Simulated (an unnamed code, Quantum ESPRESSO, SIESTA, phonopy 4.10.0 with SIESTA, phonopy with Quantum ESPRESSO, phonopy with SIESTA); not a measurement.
# CsNa (Pm-3m): converging finite-displacement phonons, part 2 of 3

Wanted: convergence of finite-displacement phonons of CsNa (Pm-3m).

Quantum ESPRESSO 7.5; DFT LDA, plane waves, GBRV ultrasoft pseudopotentials (first level; the others are named where they enter).

So far, highest optical zone-centre mode (no LO-TO term) (cm⁻¹): step 5 (from forces to phonons, Quantum ESPRESSO LDA (own cell)) 85.2; step 7 (from forces to phonons, basis TZP) 100.

The structure was built from a prototype and need not be the compound's stable phase.

### 8. The two compared: Quantum ESPRESSO LDA GBRV ultrasoft 45 (own cell) and SIESTA LDA TZP

Both runs label their modes, so like is set beside like.

Worked out from the results:

* root-mean-square difference: 14.88 cm⁻¹
* largest difference: 14.88 cm⁻¹

Optical modes, paired by symmetry label. Frequencies side by side, by row:

```
q (reciprocal lattice)  mode  Quantum ESPRESSO LDA GBRV ultrasoft 45 (own cell) (cm⁻¹)  SIESTA LDA TZP (cm⁻¹)
                 0 0 0     4                                                     85.23                  100.1
                 0 0 0     5                                                     85.23                  100.1
                 0 0 0     6                                                     85.23                  100.1
```

The largest difference on the solved modes is 14.9 cm⁻¹, 17 % of the first level's highest frequency, on a mode that goes from 85 to 100 cm⁻¹.

### 9. Displaced cells, basis SZ

Strictly confined atomic orbitals (SZ) keep the basis small; forces then carry an error of the basis and a ripple from the real-space grid.

This step: DFT LDA, numerical atomic orbitals (SZ), PseudoDojo norm-conserving pseudopotentials converted to PSML (SIESTA 5.4.2).

File forces.py:

```python
import os
import numpy as np
from ase.io import read, write
from ase.units import Rydberg
from ase.calculators.siesta import Siesta
from ase.calculators.siesta.parameters import Species
from glob import glob

def calculator(label):
    return Siesta(label='siesta', directory=label, command='mpirun -n 2 siesta < PREFIX.fdf > PREFIX.out', xc='PW92', basis_set='SZ',
                  energy_shift=0.005 * Rydberg, mesh_cutoff=800 * Rydberg, spin='non-polarized', pseudo_path=os.path.abspath('pseudo'), symlink_pseudos=True,
                  species=[Species(symbol=e, basis_set='SZ', pseudopotential=e + '.psml') for e in ['Cs', 'Na']],
                  fdf_arguments={'kgrid.MonkhorstPack': ['8 0 0 0.0', '0 8 0 0.0', '0 0 8 0.0'], 'SCF.DM.Tolerance': 1e-6, 'MaxSCFIterations': 200, 'SCF.MustConverge': True,
                                 'ElectronicTemperature': '0.1 eV', 'SCF.Mixer.Weight': 0.2, 'SCF.Mixer.History': 8, 'Diag.ParallelOverK': True,
                                 'Grid.CellSampling': ['0.5 0.5 0.0', '0.5 0.0 0.5', '0.0 0.5 0.5']})

forces = []
for name in sorted(glob('POSCAR-*')):
    atoms = read(name, format='vasp')
    atoms.calc = calculator(name.replace('POSCAR', 'disp'))
    forces.append(atoms.get_forces())
    print(name, 'energy', round(atoms.get_potential_energy(), 6), 'eV  largest force', round(float(abs(forces[-1]).max()), 5), 'eV/A', flush=True)
np.save('forces.npy', np.array(forces))
```

File POSCAR:

```
Cs Na
 1.0000000000000000
     4.9164284000000009    0.0000000000000000    0.0000000000000000
     0.0000000000000000    4.9164284000000009    0.0000000000000000
     0.0000000000000000    0.0000000000000000    4.9164284000000009
 Cs  Na 
   1   1
Direct
  0.0000000000000000  0.0000000000000000  0.0000000000000000
  0.5000000000000000  0.5000000000000000  0.5000000000000000
```

File displace.py:

```python
import phonopy
from phonopy.interface.calculator import read_crystal_structure, write_supercells_with_displacements

cell, info = read_crystal_structure('POSCAR', interface_mode='vasp')
ph = phonopy.Phonopy(cell, supercell_matrix=[1, 1, 1], primitive_matrix='P')
ph.generate_displacements(distance=0.02)
write_supercells_with_displacements('vasp', ph.supercell, ph.supercells_with_displacements)
ph.save('phonopy_disp.yaml')
print(len(ph.supercells_with_displacements), 'displaced supercells of', len(ph.supercell), 'atoms')
```

The run is started by

```bash
$ python displace.py
$ python forces.py
```

The program printed:

```text
POSCAR-001 energy -1877.28144 eV  largest force 0.01305 eV/A
POSCAR-002 energy -1877.281439 eV  largest force 0.01305 eV/A
```

The largest force component is 0.013 eV/Å.

### 10. Force constants by phonopy, basis SZ

File phonons.py:

```python
import numpy as np
import phonopy

ph = phonopy.load('phonopy_disp.yaml', produce_fc=False, is_nac=False)
f = np.load('forces.npy')
ph.forces = f - f.mean(axis=1, keepdims=True)
ph.produce_force_constants()
ph.symmetrize_force_constants()
ph.run_qpoints([[0, 0, 0]])
print('THz', np.round(ph.qpoints.frequencies[0], 3))
ph.set_irreps([0, 0, 0], degeneracy_tolerance=0.05)
ph.show_irreps()
```

The run is started by

```bash
$ python phonons.py
```

The program printed:

```text
THz [-0.    -0.    -0.     2.852  2.852  2.852]

-------------------------------
  Irreducible representations
-------------------------------
q-point: [0. 0. 0.]
Point group: m-3m
Point group at q-point: m-3m

Original rotation matrices:

     1         2         3         4         5         6
 --------  --------  --------  --------  --------  --------
  1  0  0  -1  0  0   0 -1  0   0  1  0  -1  0  0   1  0  0
  0  1  0   0 -1  0   1  0  0  -1  0  0   0 -1  0   0  1  0
  0  0  1   0  0 -1   0  0  1   0  0 -1   0  0  1   0  0 -1

     7         8         9        10        11        12
 --------  --------  --------  --------  --------  --------
[...]
13        14        15        16        17        18
 --------  --------  --------  --------  --------  --------
[...]
37        38        39        40        41        42
[...]
43        44        45        46        47        48
[...]
Transformation matrix:

 1.000  0.000  0.000
 0.000  1.000  0.000
 0.000  0.000  1.000

[...]
C4        S4       C4^2       sgh       C2        sgd
[...]
C4^2       sgh       C2        sgd       C3        S6
[...]
C2        sgd       C3        S6        C4        S4
[...]
C3        S6        C2        sgd       C3        S6
[...]
C4        S4        C3        S6        C4        S4
[...]
C3        S6        C2        sgd       C3        S6
 --------  --------  --------  --------  --------  --------
[...]
C2        sgd       C3        S6        C4        S4
 --------  --------  --------  --------  --------  --------
[...]
0  0 -1   0  0  1   0  0 -1   0  0  1   0  0 -1   0  0  1
  0 -1  0   0  1  0  -1  0  0   1  0  0   0  1  0   0 -1  0

Character table:

  1 (  -0.000): T1u
    ( 3,   0.0) ( 3, 180.0) ( 1,   0.0) ( 1, 180.0) ( 1, 180.0) ( 1,   0.0)
    ( 1,   0.0) ( 1, 180.0) ( 1, 180.0) ( 1,   0.0) ( 1, 180.0) ( 1,   0.0)
    ( 1, 180.0) ( 1,   0.0) ( 1, 180.0) ( 1,   0.0) ( 0,   0.0) ( 0,   0.0)
[...]
4 (   2.852): T1u
[...]
( 0,   0.0) ( 0,   0.0) ( 1, 180.0) ( 1,   0.0) ( 0,   0.0) ( 0,   0.0)
    ( 1, 180.0) ( 1,   0.0) ( 0,   0.0) ( 0,   0.0) ( 1,   0.0) ( 1, 180.0)
```

The highest optical mode goes from 85 cm⁻¹ in the first run to 95 cm⁻¹ in the same cell.

### 11. The two compared: Quantum ESPRESSO LDA GBRV ultrasoft 45 (own cell) and SIESTA LDA SZ

Numbers from this step:

| Property | Result |
| --- | --- |
| root-mean-square difference | 9.9 cm⁻¹ |
| largest difference | 9.9 cm⁻¹ |

Optical modes, paired by symmetry label. Frequencies side by side, by row:

```csv
q (reciprocal lattice),mode,Quantum ESPRESSO LDA GBRV ultrasoft 45 (own cell) (cm⁻¹),SIESTA LDA SZ (cm⁻¹)
0 0 0,4,85.23,95.13
0 0 0,5,85.23,95.13
0 0 0,6,85.23,95.13
```

The largest difference on the solved modes is 9.9 cm⁻¹, 12 % of the first level's highest frequency, on a mode that goes from 85 to 95 cm⁻¹.

### 12. Forces on displaced atoms, basis SZP

Strictly confined atomic orbitals (SZP) keep the basis small; forces then carry an error of the basis and a ripple from the real-space grid.

This step: DFT LDA, numerical atomic orbitals (SZP), PseudoDojo norm-conserving pseudopotentials converted to PSML (SIESTA 5.4.2).

forces.py: that of step 9 with these lines changed.

```diff
@@ -9,5 +9,5 @@
 def calculator(label):
-    return Siesta(label='siesta', directory=label, command='mpirun -n 2 siesta < PREFIX.fdf > PREFIX.out', xc='PW92', basis_set='SZ',
+    return Siesta(label='siesta', directory=label, command='mpirun -n 2 siesta < PREFIX.fdf > PREFIX.out', xc='PW92', basis_set='SZP',
                   energy_shift=0.005 * Rydberg, mesh_cutoff=800 * Rydberg, spin='non-polarized', pseudo_path=os.path.abspath('pseudo'), symlink_pseudos=True,
-                  species=[Species(symbol=e, basis_set='SZ', pseudopotential=e + '.psml') for e in ['Cs', 'Na']],
+                  species=[Species(symbol=e, basis_set='SZP', pseudopotential=e + '.psml') for e in ['Cs', 'Na']],
                   fdf_arguments={'kgrid.MonkhorstPack': ['8 0 0 0.0', '0 8 0 0.0', '0 0 8 0.0'], 'SCF.DM.Tolerance': 1e-6, 'MaxSCFIterations': 200, 'SCF.MustConverge': True,
```

POSCAR is that of step 9.

displace.py is that of step 9.

The run is started by

```bash
$ python displace.py
$ python forces.py
```

The program printed:

```text
POSCAR-001 energy -1877.963416 eV  largest force 0.0117 eV/A
POSCAR-002 energy -1877.963415 eV  largest force 0.01172 eV/A
```

The largest force component is 0.012 eV/Å.

### 13. Force constants by phonopy, basis SZP

phonons.py is that of step 10.

The run is started by

```bash
$ python phonons.py
```

The program printed:

```text
THz [-0.     0.     0.     2.701  2.701  2.701]

-------------------------------
  Irreducible representations
-------------------------------
q-point: [0. 0. 0.]
Point group: m-3m
Point group at q-point: m-3m

Original rotation matrices:

     1         2         3         4         5         6
 --------  --------  --------  --------  --------  --------
  1  0  0  -1  0  0   0 -1  0   0  1  0  -1  0  0   1  0  0
  0  1  0   0 -1  0   1  0  0  -1  0  0   0 -1  0   0  1  0
  0  0  1   0  0 -1   0  0  1   0  0 -1   0  0  1   0  0 -1

     7         8         9        10        11        12
 --------  --------  --------  --------  --------  --------
[...]
13        14        15        16        17        18
 --------  --------  --------  --------  --------  --------
[...]
37        38        39        40        41        42
[...]
43        44        45        46        47        48
[...]
Transformation matrix:

 1.000  0.000  0.000
 0.000  1.000  0.000
 0.000  0.000  1.000

[...]
C4        S4       C4^2       sgh       C2        sgd
[...]
C4^2       sgh       C2        sgd       C3        S6
[...]
C2        sgd       C3        S6        C4        S4
[...]
C3        S6        C2        sgd       C3        S6
[...]
C4        S4        C3        S6        C4        S4
[...]
C3        S6        C2        sgd       C3        S6
 --------  --------  --------  --------  --------  --------
[...]
C2        sgd       C3        S6        C4        S4
 --------  --------  --------  --------  --------  --------
[...]
0  0 -1   0  0  1   0  0 -1   0  0  1   0  0 -1   0  0  1
  0 -1  0   0  1  0  -1  0  0   1  0  0   0  1  0   0 -1  0

Character table:

  1 (  -0.000): T1u
    ( 3,   0.0) ( 3, 180.0) ( 1,   0.0) ( 1, 180.0) ( 1, 180.0) ( 1,   0.0)
    ( 1,   0.0) ( 1, 180.0) ( 1, 180.0) ( 1,   0.0) ( 1, 180.0) ( 1,   0.0)
    ( 1, 180.0) ( 1,   0.0) ( 1, 180.0) ( 1,   0.0) ( 0,   0.0) ( 0,   0.0)
[...]
4 (   2.701): T1u
[...]
( 0,   0.0) ( 0,   0.0) ( 1, 180.0) ( 1,   0.0) ( 0,   0.0) ( 0,   0.0)
    ( 1, 180.0) ( 1,   0.0) ( 0,   0.0) ( 0,   0.0) ( 1,   0.0) ( 1, 180.0)
```

The highest optical mode goes from 85 cm⁻¹ in the first run to 90 cm⁻¹ in the same cell.

### 14. Side by side: Quantum ESPRESSO LDA GBRV ultrasoft 45 (own cell) and SIESTA LDA SZP

Worked out from the results:

* root-mean-square difference: 4.87 cm⁻¹
* largest difference: 4.87 cm⁻¹

Optical modes, paired by symmetry label. Frequencies side by side, by row:

| q (reciprocal lattice) | mode | Quantum ESPRESSO LDA GBRV ultrasoft 45 (own cell) (cm⁻¹) | SIESTA LDA SZP (cm⁻¹) |
| --- | --- | --- | --- |
| 0 0 0 | 4 | 85.23 | 90.1 |
| 0 0 0 | 5 | 85.23 | 90.1 |
| 0 0 0 | 6 | 85.23 | 90.1 |

The largest difference on the solved modes is 4.9 cm⁻¹, 5.7 % of the first level's highest frequency, on a mode that goes from 85 to 90 cm⁻¹.

### 15. Forces on displaced atoms, basis DZ

Strictly confined atomic orbitals (DZ) keep the basis small; forces then carry an error of the basis and a ripple from the real-space grid.

This step: DFT LDA, numerical atomic orbitals (DZ), PseudoDojo norm-conserving pseudopotentials converted to PSML (SIESTA 5.4.2).

forces.py: that of step 12 with these lines changed.

```diff
@@ -9,5 +9,5 @@
 def calculator(label):
-    return Siesta(label='siesta', directory=label, command='mpirun -n 2 siesta < PREFIX.fdf > PREFIX.out', xc='PW92', basis_set='SZP',
+    return Siesta(label='siesta', directory=label, command='mpirun -n 2 siesta < PREFIX.fdf > PREFIX.out', xc='PW92', basis_set='DZ',
                   energy_shift=0.005 * Rydberg, mesh_cutoff=800 * Rydberg, spin='non-polarized', pseudo_path=os.path.abspath('pseudo'), symlink_pseudos=True,
-                  species=[Species(symbol=e, basis_set='SZP', pseudopotential=e + '.psml') for e in ['Cs', 'Na']],
+                  species=[Species(symbol=e, basis_set='DZ', pseudopotential=e + '.psml') for e in ['Cs', 'Na']],
                   fdf_arguments={'kgrid.MonkhorstPack': ['8 0 0 0.0', '0 8 0 0.0', '0 0 8 0.0'], 'SCF.DM.Tolerance': 1e-6, 'MaxSCFIterations': 200, 'SCF.MustConverge': True,
```

POSCAR is that of step 12.

displace.py is that of step 12.

The run is started by

```bash
$ python displace.py
$ python forces.py
```

The program printed:

```text
POSCAR-001 energy -1877.633213 eV  largest force 0.01667 eV/A
POSCAR-002 energy -1877.633212 eV  largest force 0.01667 eV/A
```

The largest force component is 0.017 eV/Å.

### 16. Force constants by phonopy, basis DZ

phonons.py is that of step 13.

The run is started by

```bash
$ python phonons.py
```

The program printed:

```text
THz [0.    0.    0.    3.223 3.223 3.223]

-------------------------------
  Irreducible representations
-------------------------------
q-point: [0. 0. 0.]
Point group: m-3m
Point group at q-point: m-3m

Original rotation matrices:

     1         2         3         4         5         6
 --------  --------  --------  --------  --------  --------
  1  0  0  -1  0  0   0 -1  0   0  1  0  -1  0  0   1  0  0
  0  1  0   0 -1  0   1  0  0  -1  0  0   0 -1  0   0  1  0
  0  0  1   0  0 -1   0  0  1   0  0 -1   0  0  1   0  0 -1

     7         8         9        10        11        12
 --------  --------  --------  --------  --------  --------
[...]
13        14        15        16        17        18
 --------  --------  --------  --------  --------  --------
[...]
37        38        39        40        41        42
[...]
43        44        45        46        47        48
[...]
Transformation matrix:

 1.000  0.000  0.000
 0.000  1.000  0.000
 0.000  0.000  1.000

Rotation matrices after transformation matrix:

[...]
C4        S4       C4^2       sgh       C2        sgd
[...]
C4^2       sgh       C2        sgd       C3        S6
[...]
C2        sgd       C3        S6        C4        S4
[...]
C3        S6        C2        sgd       C3        S6
[...]
C4        S4        C3        S6        C4        S4
[...]
C3        S6        C2        sgd       C3        S6
 --------  --------  --------  --------  --------  --------
[...]
C2        sgd       C3        S6        C4        S4
 --------  --------  --------  --------  --------  --------
[...]
0  0 -1   0  0  1   0  0 -1   0  0  1   0  0 -1   0  0  1
  0 -1  0   0  1  0  -1  0  0   1  0  0   0  1  0   0 -1  0

Character table:

  1 (   0.000): T1u
    ( 3,   0.0) ( 3, 180.0) ( 1,   0.0) ( 1, 180.0) ( 1, 180.0) ( 1,   0.0)
    ( 1,   0.0) ( 1, 180.0) ( 1, 180.0) ( 1,   0.0) ( 1, 180.0) ( 1,   0.0)
    ( 1, 180.0) ( 1,   0.0) ( 1, 180.0) ( 1,   0.0) ( 0,   0.0) ( 0,   0.0)
[...]
4 (   3.223): T1u
[...]
( 0,   0.0) ( 0,   0.0) ( 1, 180.0) ( 1,   0.0) ( 0,   0.0) ( 0,   0.0)
    ( 1, 180.0) ( 1,   0.0) ( 0,   0.0) ( 0,   0.0) ( 1,   0.0) ( 1, 180.0)
```

The highest optical mode goes from 85 cm⁻¹ in the first run to 107 cm⁻¹ in the same cell.

### 17. Side by side: Quantum ESPRESSO LDA GBRV ultrasoft 45 (own cell) and SIESTA LDA DZ

Worked out from the results:

* root-mean-square difference: 22.26 cm⁻¹
* largest difference: 22.26 cm⁻¹

Optical modes, paired by symmetry label. Frequencies side by side, by row:

```
q (reciprocal lattice)  mode  Quantum ESPRESSO LDA GBRV ultrasoft 45 (own cell) (cm⁻¹)  SIESTA LDA DZ (cm⁻¹)
                 0 0 0     4                                                     85.23                 107.5
                 0 0 0     5                                                     85.23                 107.5
                 0 0 0     6                                                     85.23                 107.5
```

The largest difference on the solved modes is 22.3 cm⁻¹, 26 % of the first level's highest frequency, on a mode that goes from 85 to 107 cm⁻¹.

(Part 2 of 3 ends here.)

[Host names and launcher messages were left out of these logs when they were recorded.]

[Logs are printed without paths, hosts, clocks, repeated set-up lines and the standing remarks that a program may print on its own settings, such as how far it seeks lower states.]

[Hosts, paths, dates, database ids (printed as entryN), source tags and the programs' standing remarks are cut or masked in the printed files.]
